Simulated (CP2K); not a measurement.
# Near-edge X-ray absorption of ammonia borane by TDDFT

Aim: the absorption lines of gas-phase ammonia borane (N K and B K edges), atom by atom, and how they depend on functional, basis and the core-level correction.

Program: CP2K 2026.2. Level of theory: linear-response TDDFT with core-valence separation, all-electron GAPW. Results are calculated unless marked as measured.

## 1. Starting point

Bond lengths: N1–B2 1.533 Å, N1–H3 1.045 Å, N1–H4 1.045 Å, N1–H5 1.045 Å, B2–H6 1.192 Å, B2–H7 1.192 Å, B2–H8 1.192 Å. Angles: N1–B2–H6 109.8°, N1–B2–H7 109.8°, N1–B2–H8 109.8°, H6–B2–H7 109.2°, H6–B2–H8 109.2°, H7–B2–H8 109.2°, B2–N1–H3 109.5°, B2–N1–H4 109.5°, B2–N1–H5 109.5°, H3–N1–H4 109.5°, H3–N1–H5 109.5°, H4–N1–H5 109.5°.

## 2. Geometry

The start structure is a rough guess, built from the bonding pattern.

Input file run.inp:

```
&GLOBAL
  PROJECT mol
  RUN_TYPE GEO_OPT
  PRINT_LEVEL LOW
  PREFERRED_DIAG_LIBRARY SCALAPACK
&END GLOBAL
&MOTION
  &GEO_OPT
    OPTIMIZER BFGS
    MAX_ITER 60
    MAX_FORCE 6.0E-4
    MAX_DR 6.0E-3
    RMS_DR 3.0E-3
  &END GEO_OPT
&END MOTION
&FORCE_EVAL
  &DFT
    BASIS_SET_FILE_NAME BASIS_MOLOPT_UZH
    POTENTIAL_FILE_NAME POTENTIAL_UZH
    CHARGE 0
    &MGRID
      CUTOFF 320
      REL_CUTOFF 40
    &END MGRID
    &SCF
      EPS_SCF 1.0E-6
      MAX_SCF 60
    &END SCF
    &XC
      &XC_FUNCTIONAL PBE
      &END XC_FUNCTIONAL
    &END XC
  &END DFT
  &SUBSYS
    &CELL
      ABC 10 10 10
      PERIODIC XYZ
    &END CELL
    &TOPOLOGY
      &CENTER_COORDINATES
      &END CENTER_COORDINATES
    &END TOPOLOGY
    &COORD
      N    -0.779700   -0.108400    0.015100
      B     0.738600    0.102700   -0.014300
      H    -1.208200    0.542400    0.711200
      H    -0.988600   -1.095700    0.286300
      H    -1.176200    0.084100   -0.932300
      H     0.983500    1.228000   -0.323300
      H     1.233600   -0.637500   -0.807200
      H     1.197100   -0.115600    1.064500
    &END COORD
    &KIND N
      BASIS_SET TZV2P-MOLOPT-PBE-GTH-q5
      POTENTIAL GTH-PBE-q5
    &END KIND
    &KIND B
      BASIS_SET TZV2P-MOLOPT-PBE-GTH-q3
      POTENTIAL GTH-PBE-q3
    &END KIND
    &KIND H
      BASIS_SET TZV2P-MOLOPT-PBE-GTH-q1
      POTENTIAL GTH-PBE-q1
    &END KIND
  &END SUBSYS
&END FORCE_EVAL
```

On the command line:

```bash
$ OMP_NUM_THREADS=2 cp2k.psmp -i run.inp -o run.out
```

Numbers of over 12 decimals in the logs are rounded to 6 here.

Log:

```text
 [... set-up and first SCF ...]
    14 DIIS/Diag.  0.58E-06    0.4     0.00000033       -16.3359780372 -7.21E-12
  *** SCF run converged in    14 steps ***
  Electronic density on regular grids:        -14.0000000002       -0.0000000002
  Core density on regular grids:               13.9999999988       -0.0000000012
  Total charge density on r-space grids:       -0.0000000015
  Total charge density g-space grids:          -0.0000000015
  Overlap energy of the core charge distribution:               5.15797e-06
[...]
Total charge density on r-space grids:       -0.0000000007
  Total charge density g-space grids:          -0.0000000007
  Overlap energy of the core charge distribution:               3.32734e-06
  Self energy of the core charge distribution:                -39.339733
  Core Hamiltonian energy:                                     12.406791
  Hartree energy:                                              16.346421
  Exchange-correlation energy:                                 -5.756600
  Total energy:                                               -16.343118
 ENERGY| Total FORCE_EVAL ( QS ) energy [hartree]            -16.343118
```

The job ended after 57 s (2 threads of Arm Neoverse V1, shared host; peak memory 0.59 GiB; 1.8 min of CPU time).

The optimisation converged. Bond lengths (Å): N1–B2 1.649, N–H 1.023, B–H 1.214.

## 3. N K edge, PBEh(45%), aug-cc-pVTZ

One atom of each bonding pattern is excited: N1 (bonded to B and 3 H).

Input file run.inp:

```
&GLOBAL
  PROJECT mol
  RUN_TYPE ENERGY
  PRINT_LEVEL LOW
  PREFERRED_DIAG_LIBRARY SCALAPACK
&END GLOBAL
&FORCE_EVAL
  &DFT
    BASIS_SET_FILE_NAME EMSL_BASIS_SETS
    POTENTIAL_FILE_NAME POTENTIAL
    AUTO_BASIS RI_XAS MEDIUM
    CHARGE 0
    &MGRID
      CUTOFF 300
      REL_CUTOFF 50
      NGRIDS 5
    &END MGRID
    &QS
      METHOD GAPW
    &END QS
    &POISSON
      PERIODIC NONE
      PSOLVER WAVELET
    &END POISSON
    &SCF
      SCF_GUESS ATOMIC
      EPS_SCF 1.0E-07
      MAX_SCF 60
    &END SCF
    &XC
      &XC_FUNCTIONAL
        &HYB_GGA_XC_PBEH
          _BETA 0.45
        &END HYB_GGA_XC_PBEH
      &END XC_FUNCTIONAL
      &HF
        FRACTION 0.45
        &MEMORY
          MAX_MEMORY 3000
        &END MEMORY
      &END HF
    &END XC
    &XAS_TDP
      &DONOR_STATES
        DEFINE_EXCITED BY_INDEX
        ATOM_LIST 1
        STATE_TYPES 1s
        N_SEARCH 2
        LOCALIZE
      &END DONOR_STATES
      TAMM_DANCOFF T
      N_EXCITED 30
      GRID N 150 200
      &KERNEL
        RI_REGION 3
        &XC_FUNCTIONAL
          &HYB_GGA_XC_PBEH
            _BETA 0.45
          &END HYB_GGA_XC_PBEH
        &END XC_FUNCTIONAL
        &EXACT_EXCHANGE
          FRACTION 0.45
        &END EXACT_EXCHANGE
      &END KERNEL
    &END XAS_TDP
    &LOCALIZE
    &END LOCALIZE
  &END DFT
  &SUBSYS
    &CELL
      ABC 11 11 11
      PERIODIC NONE
    &END CELL
    &TOPOLOGY
      &CENTER_COORDINATES
      &END CENTER_COORDINATES
    &END TOPOLOGY
    &COORD
      N    -0.796045   -0.112936    0.003409
      B     0.836180    0.119177   -0.006187
      H    -1.255024    0.508169    0.675020
      H    -1.032623   -1.074022    0.263608
      H    -1.209745    0.068050   -0.914772
      H     0.993175    1.281224   -0.321649
      H     1.266643   -0.665344   -0.826862
      H     1.197438   -0.124317    1.127432
    &END COORD
    &KIND N
      BASIS_SET aug-cc-pVTZ
      POTENTIAL ALL
    &END KIND
    &KIND B
      BASIS_SET aug-cc-pVTZ
      POTENTIAL ALL
    &END KIND
    &KIND H
      BASIS_SET aug-cc-pVTZ
      POTENTIAL ALL
    &END KIND
  &END SUBSYS
&END FORCE_EVAL
```

Log:

```text
[banner, memory and clock lines left out]
 [... set-up lines ...]
 [... banner ...]
 TOTAL NUMBERS AND MAXIMUM NUMBERS
  Total number of            - Atomic kinds:                                   3
                             - Atoms:                                          8
                             - Shell sets:                                    80
                             - Shells:                                        82
                             - Primitive Cartesian functions:                110
                             - Cartesian basis functions:                    260
                             - Spherical basis functions:                    230
  Maximum angular momentum of the orbital basis functions:                     3
 SCF PARAMETERS         Density guess:                                    ATOMIC
                        max_scf:                                              60
                        max_scf_history:                                       0
                        max_diis:                                              4
                        eps_scf:                                        1.00E-07
                        eps_scf_history:                                0.00E+00
                        eps_diis:                                       1.00E-01
                        eps_eigval:                                     1.00E-05
                        level_shift [a.u.]:                             0.000000
                        Mixing method:                           DIRECT_P_MIXING
                        No outer SCF
 Extrapolation method: initial_guess
 Number of electrons:                                                         18
 Number of occupied orbitals:                                                  9
 Number of molecular orbitals:                                                 9
 Number of orbital functions:                                                230
 Number of independent orbital functions:                                    230
 SCF WAVEFUNCTION OPTIMIZATION
  Step     Update method      Time    Convergence         Total energy    Change
 POWELL| Error in trust region
 POWELL| Error in trust region
     1 P_Mix/Diag. 0.40E+00   18.8     0.50269382       -83.3969046652 -8.34E+01
     2 P_Mix/Diag. 0.40E+00    3.0     0.30557751       -83.2199595722  1.77E-01
     3 P_Mix/Diag. 0.40E+00    3.0     0.18517624       -83.1607378933  5.92E-02
     4 P_Mix/Diag. 0.40E+00    3.0     0.11344107       -83.1450114196  1.57E-02
     5 P_Mix/Diag. 0.40E+00    3.0     0.07036734       -83.1432468646  1.76E-03
     6 DIIS/Diag.  0.37E-02    3.0     0.04856924       -83.1451041713 -1.86E-03
     7 DIIS/Diag.  0.69E-03    3.0     0.00136116       -83.1523387202 -7.23E-03
     8 DIIS/Diag.  0.24E-03    3.0     0.00045605       -83.1523396576 -9.37E-07
     9 DIIS/Diag.  0.22E-03    3.0     0.00053520       -83.1523396662 -8.60E-09
    10 DIIS/Diag.  0.74E-04    3.0     0.00013300       -83.1523397440 -7.79E-08
    11 DIIS/Diag.  0.14E-04    3.0     0.00000545       -83.1523397581 -1.41E-08
    12 DIIS/Diag.  0.29E-05    3.0     0.00000147       -83.1523397582 -1.42E-10
    13 DIIS/Diag.  0.14E-05    3.0     0.00000037       -83.1523397582 -2.29E-12
    14 DIIS/Diag.  0.39E-06    3.0     0.00000020       -83.1523397582 -3.41E-13
    15 DIIS/Diag.  0.34E-07    3.0     0.00000003       -83.1523397582 -2.13E-13
  *** SCF run converged in    15 steps ***
  Electronic density on regular grids:        -14.1961223615        3.8038776385
  Core density on regular grids:               18.0000000000       -0.0000000000
  Hard and soft densities (Lebedev):         -120.7953544448     -116.9914780314
  Total Rho_soft + Rho1_hard - Rho1_soft      -17.9999987750
  Total charge density (r-space):               0.0000012250
  Total Rho_soft + Rho0_soft (g-space):         0.0000011703
  Overlap energy of the core charge distribution:               1.06724e-05
  Self energy of the core charge distribution:                -72.514758
  Core Hamiltonian energy:                                    -10.752737
  Hartree energy:                                              27.018287
  Exchange-correlation energy:                                 -3.434352
  Hartree-Fock Exchange energy:                                -5.671470
  GAPW| Exc from hard and soft atomic rho1:                    -4.002870
  GAPW| local Eh = 1 center integrals:                        -13.794451
  Total energy:                                               -83.152340
  !===========================================================================!
  !                              XAS TDP                                      !
  !    Starting TDDFPT driven X-rays absorption spectroscopy calculations     !
  !===========================================================================!
  # Create and initialize the XAS_TDP environment
 LOCALIZE| The spread relative to a set of orbitals is computed
 LOCALIZE| Orbitals to be localized: Those with index between          1 and        2
 LOCALIZE| Spread defined by the Berry phase operator
 LOCALIZE| Optimal unitary transformation generated by Jacobi algorithm
  XAS_TDP| Reference calculation: Restricted Closed-Shell Kohn-Sham
  XAS_TDP| Tamm-Dancoff Approximation (TDA): On
  XAS_TDP| Transition Dipole Representation: VELOCITY
  XAS_TDP| EPS_PGF_XAS: 1.0E-05 (= EPS_PGF_ORB)
  XAS_TDP| EPS_FILTER: 1.0E-10
  XAS_TDP| Radial Grid(s) Info: Kind,  na,  nr
                                   N, 150, 200
  XAS_TDP| RI Region's Radius:  3.00 Ang
  XAS_TDP| XC Kernel Functional(s) used for the kernel:
 [... set-up lines ...]
  XAS_TDP| Exact Exchange Kernel: Yes
  EXACT_EXCHANGE| Scale: 0.450
  EXACT_EXCHANGE| Potential : Coulomb
  EXACT_EXCHANGE| EPS_SCREENING: 1.0E-08
  XAS_TDP| Overlap matrix occupation:  1.00
  # Localizing core orbitals for better identification
    Spread Functional     sum_in -w_i ln(|z_in|^2)    sum_in w_i(1-|z_in|^2)
                          sum_in w_i(1-|z_in|^2)/n
    Initial Spread (Berry) :                 0.2171101713        0.2167088315
                                             0.1083544157
    Localization by iterative Jacobi rotation
    Localization  for spin   1 converged in      1 iterations
    Spread Functional     sum_in -w_i ln(|z_in|^2)    sum_in w_i(1-|z_in|^2)
                          sum_in w_i(1-|z_in|^2)/n
    Total Spread (Berry) :                   0.2171101632        0.2167088235
                                             0.1083544117
  # Diagonalize localized MOs wrt the KS matrix in the subspace of each excited
    atom for better donor state identification.
  # Assign the relevant subset of the    2  lowest energy MOs to excited atoms
                    Associated    Associated        Distance to   MO spread (Ang^2)
  Spin  MO index    atom index     atom kind    MO center (Ang)   -w_i ln(|z_ij|^2)
     1         1             1             N          1.039E-04           1.988E-02
  # Integrating the xc kernel on the atomic grids ...
      Excited atom, natoms in RI_REGION:
                 1                    8
  # Computing the RI 3-center Coulomb integrals ...
  # Computing the RI 3-center Exchange integrals for batch    1(/   1) of 1 atoms of kind: N
  # Start of calculations for donor state of type 1s for atom   1 of kind N
    The following localized MO(s) have been associated with the donor state(s)
    based on the overlap with the components of a minimal STO basis:
                                             Spin   MO index     overlap(sum)
                                                1          1          0.99573
    The next best overlap for spin 1 is 0.00000 for MO with index    1
    Mulliken population analysis retricted to the associated MO(s) yields:
                                                  Spin  MO index     charge
                                                     1         1      0.996
    Calculations done:
    First singlet XAS excitation energy (eV):                398.580381
  !===========================================================================!
  !     End of TDDFPT driven X-rays absorption spectroscopy calculations      !
  !===========================================================================!
 ENERGY| Total FORCE_EVAL ( QS ) energy [hartree]            -83.152340
```

Wall time 69 s (2 threads); peak memory 2.8 GiB; 2.1 min of CPU time.

230 basis functions. The leading line of an atom is its first one with 35 % of the strongest within 2.5 eV of its lowest line over the strength cut. The first lines with a strength over 0.0015, states within 0.01 eV together:

| atom | energy (eV) | states | strength, one atom |
| --- | --- | --- | --- |
| N1 (bonded to B and 3 H) | 398.58 | 1 | 0.0088 |
|  | 399.74 | 2 | 0.0697 |
|  | 401.99 | 2 | 0.0090 |
|  | 402.40 | 2 | 0.0017 |
|  | 402.45 | 1 | 0.0075 |
|  | 402.76 | 2 | 0.0069 |
|  | 403.28 | 1 | 0.0142 |

On this uncorrected scale the thresholds (GW2X ionisation energy less its shift, from the run below) lie at N1 402.3 eV; lines above them are discretised continuum.

Broadened with Gaussians of full width 0.5 eV, alike atoms added (oscillator strength per eV; rows of zeros left out):

| E (eV) | sum |
| --- | --- |
| 398.25 | 0.005 |
| 398.50 | 0.015 |
| 398.75 | 0.012 |
| 399.00 | 0.003 |
| 399.25 | 0.010 |
| 399.50 | 0.071 |
| 399.75 | 0.130 |
| 400.00 | 0.061 |
| 400.25 | 0.007 |
| 401.50 | 0.002 |
| 401.75 | 0.010 |
| 402.00 | 0.020 |
| 402.25 | 0.021 |
| 402.50 | 0.024 |
| 402.75 | 0.020 |
| 403.00 | 0.019 |
| 403.25 | 0.031 |
| 403.50 | 0.024 |
| 403.75 | 0.010 |
| 404.00 | 0.004 |
| 404.25 | 0.007 |
| 404.50 | 0.008 |
| 404.75 | 0.003 |
| 405.00 | 0.001 |
| 405.25 | 0.006 |
| 405.50 | 0.008 |
| 405.75 | 0.005 |
| 406.00 | 0.008 |
| 406.25 | 0.006 |
| 406.50 | 0.002 |
| 407.00 | 0.002 |
| 407.25 | 0.014 |
| 407.50 | 0.048 |
| 407.75 | 0.052 |

## 4. GW2X correction, N K edge

Changed: GW2X switched on. The orbitals of the earlier run with this functional and basis are copied in, so most of the SCF is skipped.

run.inp, as its differences from that of step 3:

```diff
@@ -25,3 +25,3 @@
     &SCF
-      SCF_GUESS ATOMIC
+      SCF_GUESS RESTART
       EPS_SCF 1.0E-07
@@ -64,2 +64,4 @@
       &END KERNEL
+      &GW2X
+      &END GW2X
     &END XAS_TDP
```

Log:

```text
 [... SCF ...]
 Total energy:                                               -83.152340
 [...]
  # Start of calculations for donor state of type 1s for atom   1 of kind N
    The following localized MO(s) have been associated with the donor state(s)
    based on the overlap with the components of a minimal STO basis:
                                             Spin   MO index     overlap(sum)
                                                1          1          0.99573
    The next best overlap for spin 1 is 0.00000 for MO with index    1
    Mulliken population analysis retricted to the associated MO(s) yields:
                                                  Spin  MO index     charge
                                                     1         1      0.996
    - GW2X correction for donor MO with spin  1 and MO index    1:
                             iteration                convergence (eV)
                                     1                       15.452510
                                     2                        2.601664
                                     3                        0.030900
                                     4                        0.000004
      Final GW2X shift for this donor MO (eV):   4.669472
    Calculations done:
    First singlet XAS excitation energy (eV):                403.249853
    Ionization potentials for XPS (GW2X):                    406.975473
  !===========================================================================!
  !     End of TDDFPT driven X-rays absorption spectroscopy calculations      !
  !===========================================================================!
 ENERGY| Total FORCE_EVAL ( QS ) energy [hartree]            -82.646914
```

Run time: 30 s. Hardware: 2 threads; peak memory 3 GiB.

The closing ENERGY line (-82.647 Ha) differs from the SCF total energy (-83.152 Ha); it is printed after the GW2X step and isn't used here.

Against PBEh(45%) in aug-cc-pVTZ, the leading line moves by +4.67 eV, to 404.41 eV.

```
atom  GW2X shift (eV)  core ionisation energy (eV)  leading line (eV)  term value (eV)
  N1             4.67                       406.98             404.41             2.57
```

## 5. B K edge, PBEh(45%), aug-cc-pVTZ

One atom of each bonding pattern is excited: B2 (bonded to N and 3 H).

run.inp, as its differences from that of step 4:

```diff
@@ -45,3 +45,3 @@
         DEFINE_EXCITED BY_INDEX
-        ATOM_LIST 1
+        ATOM_LIST 2
         STATE_TYPES 1s
@@ -52,3 +52,3 @@
       N_EXCITED 30
-      GRID N 150 200
+      GRID B 150 200
       &KERNEL
@@ -64,4 +64,2 @@
       &END KERNEL
-      &GW2X
-      &END GW2X
     &END XAS_TDP
```

Log:

```text
 [... SCF ...]
 Total energy:                                               -83.152340
 [...]
  # Start of calculations for donor state of type 1s for atom   2 of kind B
    The following localized MO(s) have been associated with the donor state(s)
    based on the overlap with the components of a minimal STO basis:
                                             Spin   MO index     overlap(sum)
                                                1          2          0.98351
    The next best overlap for spin 1 is 0.00000 for MO with index    1
    Mulliken population analysis retricted to the associated MO(s) yields:
                                                  Spin  MO index     charge
                                                     1         2      0.982
    Calculations done:
    First singlet XAS excitation energy (eV):                185.969292
  !===========================================================================!
  !     End of TDDFPT driven X-rays absorption spectroscopy calculations      !
  !===========================================================================!
 ENERGY| Total FORCE_EVAL ( QS ) energy [hartree]            -83.152340
```

It took 28 s on 2 threads; peak memory 2.7 GiB; 50 s of CPU time.

230 basis functions. The leading line of an atom is its first one with 35 % of the strongest within 2.5 eV of its lowest line over the strength cut. The first lines with a strength over 0.0015, states within 0.01 eV together:

```
                    atom  energy (eV)  states  strength, one atom
B2 (bonded to N and 3 H)       185.97       1              0.0100
                               187.48       2              0.0069
                               188.15       1              0.0061
                               188.43       2              0.0220
                               188.83       1              0.0207
                               189.35       1              0.0086
                               189.63       2              0.0021
```

On this uncorrected scale the thresholds (GW2X ionisation energy less its shift, from the run below) lie at B2 188.5 eV; lines above them are discretised continuum.

Broadened with Gaussians of full width 0.5 eV, alike atoms added (oscillator strength per eV; rows of zeros left out):

| E (eV) | sum |
| --- | --- |
| 185.50 | 0.002 |
| 185.75 | 0.011 |
| 186.00 | 0.018 |
| 186.25 | 0.008 |
| 186.50 | 0.001 |
| 187.00 | 0.001 |
| 187.25 | 0.007 |
| 187.50 | 0.014 |
| 187.75 | 0.009 |
| 188.00 | 0.015 |
| 188.25 | 0.040 |
| 188.50 | 0.054 |
| 188.75 | 0.051 |
| 189.00 | 0.034 |
| 189.25 | 0.021 |
| 189.50 | 0.016 |
| 189.75 | 0.009 |
| 190.00 | 0.015 |
| 190.25 | 0.034 |
| 190.50 | 0.045 |
| 190.75 | 0.026 |
| 191.00 | 0.010 |
| 191.25 | 0.028 |
| 191.50 | 0.050 |
| 191.75 | 0.070 |
| 192.00 | 0.064 |
| 192.25 | 0.024 |
| 192.50 | 0.003 |
| 192.75 | 0.001 |
| 193.00 | 0.002 |
| 193.25 | 0.001 |
| 194.00 | 0.001 |
| 194.25 | 0.006 |
| 194.50 | 0.012 |
| 194.75 | 0.007 |

[end of part 1 of 2]

[Banner, clock and machine lines of the logs are left out without a mark of their own.]

[Logs are printed without paths, hosts, clocks, repeated set-up lines and the standing remarks that a program may print on its own settings, such as how far it seeks lower states.]

[Hosts, paths, dates, database ids (printed as entryN), source tags and the programs' standing remarks are cut or masked in the printed files.]
